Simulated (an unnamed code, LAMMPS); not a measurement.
# Timing tests on liquid Zn37Hg47Te84 at 1800 K (168 atoms), part 2 of 2

Aim: time one geometry of liquid Zn37Hg47Te84 at 1800 K (168 atoms) under different solver settings. A setting counts as converged where the r.m.s. difference of forces stays under 1 % of the r.m.s. force.

unnamed code; Kohn-Sham DFT, PBE, PAW (set soft_2), plane waves.

The cell: 37 Zn, 47 Hg and 84 Te. The starting topology of bonds comes from the classical model. The Brillouin zone is sampled at Γ only, in a cell whose shortest periodic width is 18 Å. No spin–orbit coupling is included.

So far. Step 7 (Looser SCF threshold): Forces differ from the reference by 0.23 meV/Å r.m.s., 0.037 % of their size, well within a tolerance of 1 %. It took 0.74 times the reference's time. Step 8 (Tighter SCF threshold): Forces differ from the reference by 0.005 meV/Å r.m.s., 8.0e-4 % of their size, well within a tolerance of 1 %. It took 1.5 times the reference's time.

### Step 9. More empty bands

A setting of the solver is changed; the run shows what that does to the time, and whether the result stays.

File input.yaml:

```yaml
crystal:
  lattice:
    - [17.5796, 0.0, 0.0]
    - [0.0, 17.5796, 0.0]
    - [0.0, 0.0, 17.5796]
  atoms:
    [... the 168 atom lines of step 3 ...]
kpoints:
  mp_grid: { grid: [1, 1, 1] }
hamiltonian:
  xc: pbe
scf:
  occupations: { method: fermi_dirac, width: 0.025 }
  n_extra_bands: 682
output:
  forces: true
```

Started as:

```console
$ dft run input.yaml --threads 56 --pin off --max-ram 81920MiB --backend cpu --events-out ev --progress --plain --runs-dir out
```

Wall time 95 s (56 threads of Arm Neoverse N1, host not shared); peak memory 21 GiB; 82 min of CPU time.

It converged in 12 SCF cycles; the log is left out.

Forces differ from the reference by 0.001 meV/Å r.m.s., 1.0e-4 % of their size. It took 1.3 times the reference's time. The change had no effect here: energy, forces and cycles are those of the reference.

### Step 10. Anderson mixing

A setting of the solver is changed; the run shows what that does to the time, and whether the result stays.

Edit input.yaml of step 9 so:

```diff
@@ -13,3 +13,3 @@
   occupations: { method: fermi_dirac, width: 0.025 }
-  n_extra_bands: 682
+  mixing: { algorithm: anderson, beta: 0.3 }
 output:
```

It took 75 s on 56 threads; peak memory 16 GiB.

Keys that differ from the reference: scf.mixing.algorithm = "anderson" and scf.mixing.beta = 0.3.

It converged in 13 SCF cycles; the log is left out.

Forces differ from the reference by 0.003 meV/Å r.m.s., 4.0e-4 % of their size. It took 1.0 times the reference's time.

### Step 11. Direct minimisation

A setting of the solver is changed; the run shows what that does to the time, and whether the result stays.

Edit input.yaml of step 10 so:

```diff
@@ -13,3 +13,3 @@
   occupations: { method: fermi_dirac, width: 0.025 }
-  mixing: { algorithm: anderson, beta: 0.3 }
+  algorithm: direct_min
 output:
```

Numbers of over 12 decimals in the logs are rounded to 6 here.

The log of the run:

```text
Engine: dft, aarch64-unknown-linux-gnu
Pseudopotentials: kind: paw
Pseudopotential: Zn, paw, valence charge 12, recommended cutoff 420 eV (normal), Zn.paw
Pseudopotential: Hg, paw, valence charge 20, recommended cutoff 420 eV (normal), Hg.paw
Pseudopotential: Te, paw, valence charge 16, recommended cutoff 420 eV (normal), Te.paw
[... 5 lines on functional and potentials left out ...]
Crystal: 168 atoms, lattice volume = 5432.841 Å³
Basis set: ecut = 420 eV, 106143 PW (Γ), exchange–correlation on 240×240×240 points (8 copies of the dense FFT grid, shifted against one another)
Bands: 1637, of which v1, the nominal top of the filled ones, is band 1364 counted from 1 (1363 counted from 0)
Symmetry: 1 space group operations
Space group: P1 (ITA 1), of the structure as read, at distance tolerance 1.8e-4 Å
k-points: 1
[... 7 lines on functional and potentials left out ...]
Initial density: superposition of atomic densities (neutral atoms: chi_scale 0, normalization atom), corrected by the library's trained network
Initial wavefunctions: pseudopotential atomic-orbital guess
Functional: x = pbe(κ = 0.804, μ = 0.219515), c = pbe(β = 0.066725)
SCF iter   1: F=—  HF=-1358322.586114 eV  |F-HF|=—  |Δ(HF+E_count)|=         —  Δρ=2.88e-3  dr2=3.17e0  ethr=1.77e-3  ⟨swp⟩=20.0  Hψ=7756  notcnv=1
preconditioner: auto → LDOS  [metal: Δε(μ)=0.037 eV  Ē_g=9.444 eV  σ=0.025 eV  W_gap=0.35  n_scr=1356 (ndim 8)  ℏωp=19.6 eV  f_vac=0.104  D(μ)=83.00/eV (n_scr^D=436)  β→1.0]
SCF iter   2: F=—  HF=-1358322.570491 eV  |F-HF|=—  |Δ(HF+E_count)|=   1.56e-2  Δρ=1.94e-3  dr2=2.14e0  ethr=1.16e-4  ⟨swp⟩=10.0  Hψ=4049  notcnv=0  defer=29
iter 3 solved again at ethr=3.71e-6 eV; its pass at ethr=7.83e-5 eV (dr2=1.01e-1 eV) is discarded
SCF iter   3: F=—  HF=-1358322.409937 eV  |F-HF|=—  |Δ(HF+E_count)|=   1.61e-1  Δρ=3.92e-4  dr2=1.02e-1  ethr=3.71e-6  ⟨swp⟩=16.0  Hψ=7575  notcnv=0  defer=19
SCF iter   4: F=—  HF=-1358322.403885 eV  |F-HF|=—  |Δ(HF+E_count)|=   6.05e-3  Δρ=1.11e-4  dr2=1.17e-2  ethr=3.71e-6  ⟨swp⟩=6.0  Hψ=3125  notcnv=0  defer=19
SCF iter   5: F=—  HF=-1358322.403351 eV  |F-HF|=—  |Δ(HF+E_count)|=   5.34e-4  Δρ=3.81e-5  dr2=1.15e-3  ethr=4.28e-7  ⟨swp⟩=4.0  Hψ=3057  notcnv=0  defer=11
SCF iter   6: F=—  HF=-1358322.403308 eV  |F-HF|=—  |Δ(HF+E_count)|=   4.33e-5  Δρ=1.45e-5  dr2=2.36e-4  ethr=4.21e-8  ⟨swp⟩=3.0  Hψ=3034  notcnv=0  defer=8
SCF iter   7: F=—  HF=-1358322.403300 eV  |F-HF|=—  |Δ(HF+E_count)|=   8.29e-6  Δρ=5.74e-6  dr2=2.06e-5  ethr=8.66e-9  ⟨swp⟩=3.0  Hψ=3033  notcnv=0  defer=8
SCF iter   8: F=—  HF=-1358322.403299 eV  |F-HF|=—  |Δ(HF+E_count)|=   6.94e-7  Δρ=2.50e-6  dr2=6.30e-6  ethr=7.55e-10  ⟨swp⟩=4.0  Hψ=3057  notcnv=0  defer=8
```

Wall time 14 min (56 threads); peak memory 28 GiB.

Residual by cycle:

cycle, log10 residual and a bar from the least value:
```
        1        0.5 ##############################
        2        0.3 #############################
        3       -1.0 ######################
        4       -1.9 #################
        5       -2.9 ############
        6       -3.6 ########
        7       -4.7 ###
        8       -5.2
```

The run was cut off at its time limit.

After 8 cycles the residual stands at 6.3e-6.

The session had allowed this step about 14 min.

### Step 12. Support functions low

With localised support functions most steps grow linearly with size, though the diagonalisation grows faster unless the density matrix is cut; this run measures error and cost at this size.

This step: Kohn-Sham DFT, PBE, PAW (set soft_2), localised support functions (low) (unnamed code).

input.yaml, the sections that differ from step 11:

```yaml
scf:
  occupations: { method: fermi_dirac, width: 0.025 }
  eigensolver: { kind: { support_functions: { accuracy: low } } }
  mixing: { beta: 0.4 }
  max_iter: 150
# crystal, kpoints, hamiltonian, output: as in step 11
```

It took 3.6 min on 56 threads; peak memory 11 GiB.

The program notes that the band table was not solved further than the SCF left it and it switched symmetry off.

Keys that differ from the reference: support_functions.accuracy = "low", scf.max_iter = 150 and scf.mixing.beta = 0.4.

It converged in 15 SCF cycles; the log is left out.

Forces differ from the reference by 0.80 meV/Å r.m.s., 0.13 % of their size, well within a tolerance of 1 %; the energy by -1.6 meV/atom. It took 2.9 times the reference's time. The two runs also began from different starting densities, which bears on cycles and time.

### Step 13. Support functions medium

With localised support functions most steps grow linearly with size, though the diagonalisation grows faster unless the density matrix is cut; this run measures error and cost at this size. The level medium gives here a grid of 90×90×90 points and a radius of 4.73 Å.

This step: Kohn-Sham DFT, PBE, PAW (set soft_2), localised support functions (medium) (unnamed code).

input.yaml, the sections that differ from step 12:

```yaml
scf:
  occupations: { method: fermi_dirac, width: 0.025 }
  eigensolver: { kind: { support_functions: { accuracy: medium } } }
  mixing: { beta: 0.4 }
  max_iter: 150
# crystal, kpoints, hamiltonian, output: as in step 12
```

Run time: 4.6 min. Hardware: 56 threads; peak memory 11 GiB.

Keys that differ from the reference: support_functions.accuracy = "medium", scf.max_iter = 150 and scf.mixing.beta = 0.4.

It converged in 18 SCF cycles; the log is left out.

Forces differ from the reference by 0.74 meV/Å r.m.s., 0.12 % of their size, well within a tolerance of 1 %; the energy by -1.6 meV/atom. It took 3.7 times the reference's time. The two runs also began from different starting densities, which bears on cycles and time.

### Step 14. Support functions high

With localised support functions most steps grow linearly with size, though the diagonalisation grows faster unless the density matrix is cut; this run measures error and cost at this size. The level high gives here a grid of 108×108×108 points and a radius of 5.66 Å.

This step: Kohn-Sham DFT, PBE, PAW (set soft_2), localised support functions (high) (unnamed code).

input.yaml, the sections that differ from step 13:

```yaml
scf:
  occupations: { method: fermi_dirac, width: 0.025 }
  eigensolver: { kind: { support_functions: { accuracy: high } } }
  mixing: { beta: 0.4 }
  max_iter: 150
# crystal, kpoints, hamiltonian, output: as in step 13
```

Run time: 11 min. Hardware: 56 threads; peak memory 24 GiB.

The program notes that the correction for the support functions is uncertain.

Keys that differ from the reference: support_functions.accuracy = "high", scf.max_iter = 150 and scf.mixing.beta = 0.4.

It converged in 22 SCF cycles; the log is left out.

Forces differ from the reference by 0.38 meV/Å r.m.s., 0.059 % of their size, well within a tolerance of 1 %; the energy by -1.7 meV/atom. It took 8.9 times the reference's time. The two runs also began from different starting densities, which bears on cycles and time.

### Step 15. Support functions, mixed precision

A setting of the solver is changed; the run shows what that does to the time, and whether the result stays.

This step: Kohn-Sham DFT, PBE, PAW (set soft_2), localised support functions (medium) (unnamed code).

input.yaml, the sections that differ from step 14:

```yaml
scf:
  occupations: { method: fermi_dirac, width: 0.025 }
  eigensolver:
    kind: { support_functions: { accuracy: medium } }
    mixed_precision: true
  mixing: { beta: 0.4 }
  max_iter: 150
# crystal, kpoints, hamiltonian, output: as in step 14
```

The job ended after 4.6 min (56 threads; peak memory 9.6 GiB; 2.7 h of CPU time).

Keys that differ from the reference: support_functions.accuracy = "medium", scf.eigensolver.mixed_precision = true, scf.max_iter = 150 and scf.mixing.beta = 0.4.

It converged in 18 SCF cycles; the log is left out.

Forces differ from the reference by 0.74 meV/Å r.m.s., 0.12 % of their size, well within a tolerance of 1 %; the energy by -1.6 meV/atom. It took 3.7 times the reference's time. The two runs also began from different starting densities, which bears on cycles and time.

### Step 16. Support functions, no search for missed states

A setting of the solver is changed; the run shows what that does to the time, and whether the result stays.

input.yaml, the sections that differ from step 15:

```yaml
scf:
  occupations: { method: fermi_dirac, width: 0.025 }
  eigensolver:
    kind:
      support_functions: { accuracy: medium, check_missed_states: false }
  mixing: { beta: 0.4 }
  max_iter: 150
# crystal, kpoints, hamiltonian, output: as in step 15
```

Wall time 4.6 min (56 threads); peak memory 11 GiB; 2.7 h of CPU time.

Keys that differ from the reference: support_functions.accuracy = "medium", support_functions.check_missed_states = false, scf.max_iter = 150 and scf.mixing.beta = 0.4.

It converged in 18 SCF cycles; the log is left out.

Forces differ from the reference by 0.74 meV/Å r.m.s., 0.12 % of their size, well within a tolerance of 1 %; the energy by -1.6 meV/atom. It took 3.7 times the reference's time. The two runs also began from different starting densities, which bears on cycles and time.

### Step 17. Memory capped at 14.4 GiB

A lower memory cap makes the program shed caches or refuse; this run shows which.

This step: Kohn-Sham DFT, PBE, PAW (set soft_2), plane waves (unnamed code).

input.yaml, the sections that differ from step 16:

```yaml
scf:
  occupations: { method: fermi_dirac, width: 0.025 }
# crystal, kpoints, hamiltonian, output: as in step 16
```

Started as:

```console
$ dft run input.yaml --threads 56 --pin off --max-ram 14745MiB --backend cpu --events-out ev --progress --plain --runs-dir out
```

Wall time 1.9 min (56 threads); peak memory 12 GiB; 1.6 h of CPU time.

The program notes that it cut back its work space to fit the memory limit.

It converged in 12 SCF cycles; the log is left out.

Forces differ from the reference by 0.002 meV/Å r.m.s., 3.0e-4 % of their size. It took 1.5 times the reference's time.

### Step 18. Memory capped at 8.4 GiB

A lower memory cap makes the program shed caches or refuse; this run shows which.

input.yaml is that of step 17.

Started as:

```console
$ dft run input.yaml --threads 56 --pin off --max-ram 8601MiB --backend cpu --events-out ev --progress --plain --runs-dir out
```

The log of the run:

```text
projector tables: rebuilt, as memory chose (as under --projector-tables rebuilt)
[...]
Crystal: 168 atoms, lattice volume = 5432.841 Å³
Basis set: ecut = 420 eV, 106143 PW (Γ), exchange–correlation on 240×240×240 points (8 copies of the dense FFT grid, shifted against one another)
Bands: 1532, of which v1, the nominal top of the filled ones, is band 1364 counted from 1 (1363 counted from 0)
Symmetry: 1 space group operations
[...]
k-points: 1
[...]
SCF iter   1: F=—  HF=-1358322.513973 eV  |F-HF|=—  |Δ(HF+E_count)|=         —  Δρ=2.92e-3  dr2=3.41e0  ethr=1.77e-3  ⟨swp⟩=19.0  Hψ=12706  notcnv=0  defer=118
[...]
SCF iter  11: F=—  HF=-1358322.403299 eV  |F-HF|=—  |Δ(HF+E_count)|=   9.20e-8  Δρ=1.62e-6  dr2=4.04e-7  ethr=6.67e-11  ⟨swp⟩=3.0  Hψ=3552  notcnv=0  defer=121
SCF iter  12: F=-1358322.403299 eV  HF=-1358322.403299 eV  |F-HF|=1.01e-7  |Δ(HF+E_count)|=   3.49e-9  Δρ=1.11e-6  dr2=9.28e-8  ethr=3.67e-12  ⟨swp⟩=62.0  Hψ=12533  notcnv=0
SCF 1 converged in 12 iterations: F = -1358322.403299 eV  dr2 = 9.28e-8
[...]
SCF converged after 12 iterations
Free energy (F): -1358322.403299 eV
[...]
Internal energy: -1358322.194556 eV  (E = F + TS)
E sigma→0 (E₀):  -1358322.298927 eV
Entropy (-TS):   -0.208743 eV (-1.243 meV/atom)
Fermi energy:    7.853926 eV
[...]
Σ components = -1358322.403299   (vs F -1358322.403299, Δ=0.00e0)
--- Forces (eV/Å), atoms counted from 1 ---
  atom   1  Zn     0.17568384    -0.45084943    -0.61031329
  atom   2  Zn     0.01147163     0.11281377    -0.66208036
  atom   3  Zn    -0.31992102    -0.10167734    -1.21419654
  atom   4  Zn     0.01136316    -0.58631574     0.17310267
[...]
atom 168  Te     0.60614211     0.04634983     0.47281157
  max |Σ_I F_I| component: 3.69e-5 eV/Å
```

It took 2.4 min on 56 threads; peak memory 6.4 GiB.

Forces differ from the reference by 0.002 meV/Å r.m.s., 4.0e-4 % of their size. It took 1.9 times the reference's time.

Runs without a result: direct minimisation (cut at the time limit).

### Step 19. All settings compared

Differences are against the plane-wave reference (Kohn-Sham DFT, PBE, PAW (set soft_2), plane waves), whose r.m.s. force component is 0.634 eV/Å. Energies are set beside the reference only for runs with its functional, potentials and electron count. Times are for 56 threads of Arm Neoverse N1, host not shared.

| run | Δ force, r.m.s. (meV/Å) | share of r.m.s. force (%) | Δ energy (meV/atom) | cycles | time | host memory (GiB) |
| --- | --- | --- | --- | --- | --- | --- |
| reference | - | - | - | 12 | 75 s | 16 |
| band solver Davidson | 0.003 | 5.0e-4 | 0 | 12 | 3.5 min | 21 |
| double precision throughout | 0 | 0 | 0 | 12 | 3.1 min | 14 |
| exchange-correlation on the plain grid | 0.147 | 0.0232 | -0.016 | 12 | 74 s | 16 |
| looser SCF threshold | 0.234 | 0.037 | 4.0e-4 | 7 | 55 s | 16 |
| tighter SCF threshold | 0.005 | 8.0e-4 | 0 | 17 | 1.8 min | 16 |
| more empty bands | 0.001 | 1.0e-4 | 0 | 12 | 95 s | 21 |
| Anderson mixing | 0.003 | 4.0e-4 | 0 | 13 | 75 s | 16 |
| support functions low | 0.803 | 0.127 | -1.60 | 15 | 3.6 min | 11 |
| support functions medium | 0.742 | 0.117 | -1.60 | 18 | 4.6 min | 11 |
| support functions high | 0.376 | 0.0593 | -1.67 | 22 | 11 min | 24 |
| support functions, mixed precision | 0.742 | 0.117 | -1.60 | 18 | 4.6 min | 9.6 |
| support functions, no search for missed states | 0.742 | 0.117 | -1.60 | 18 | 4.6 min | 11 |
| memory capped at 14.4 GiB | 0.002 | 3.0e-4 | 0 | 12 | 1.9 min | 12 |
| memory capped at 8.4 GiB | 0.002 | 4.0e-4 | 0 | 12 | 2.4 min | 6.4 |

### Step 20. What the reference run shows

With the settings judged, the reference run is read for its physics.

Length of the force by element:

| element | coordination | atoms | mean length of the force (eV/Å) | spread | least | most |
| --- | --- | --- | --- | --- | --- | --- |
| Hg | all | 47 | 0.927 | 0.771 | 0.129 | 3.56 |
| Te | all | 84 | 0.881 | 0.520 | 0.0387 | 2.85 |
| Zn | all | 37 | 0.788 | 0.788 | 0.0961 | 3.75 |

### Step 21. Summary of results

| Quantity | Value |
| --- | --- |
| free energy per atom | -8085.2524 eV/atom |
| r.m.s. force component | 0.6335 eV/Å |
| wall time of the 16 DFT runs | 61 min |

**Reading.** Of the numerical variants, Anderson mixing (4.0e-4 %), band solver Davidson (5.0e-4 %), tighter SCF threshold (8.0e-4 %), exchange-correlation on the plain grid (0.023 %), looser SCF threshold (0.037 %), support functions high (0.059 %), support functions medium (0.12 %), support functions, mixed precision (0.12 %), support functions, no search for missed states (0.12 %) and support functions low (0.13 %) stay within 1 % of the reference. Double precision throughout and more empty bands had no effect here: forces stay within 0.002 meV/Å and the energy within 0.002 meV/atom. At 168 atoms the fastest of the runs at a preset level, support functions low, takes 2.9 times the time of plane waves, in 15 SCF cycles against 12. Differences between support functions and plane waves include what basis error the plane-wave run still has.

What to keep in mind: The force components of 0.63 eV/Å r.m.s. reflect the temperature of the frame as well as the gap between the generating potential and DFT.

[Logs are printed without paths, hosts, clocks, repeated set-up lines and the standing remarks that a program may print on its own settings, such as how far it seeks lower states.]

[Hosts, paths, dates, database ids (printed as entryN), source tags and the programs' standing remarks are cut or masked in the printed files.]
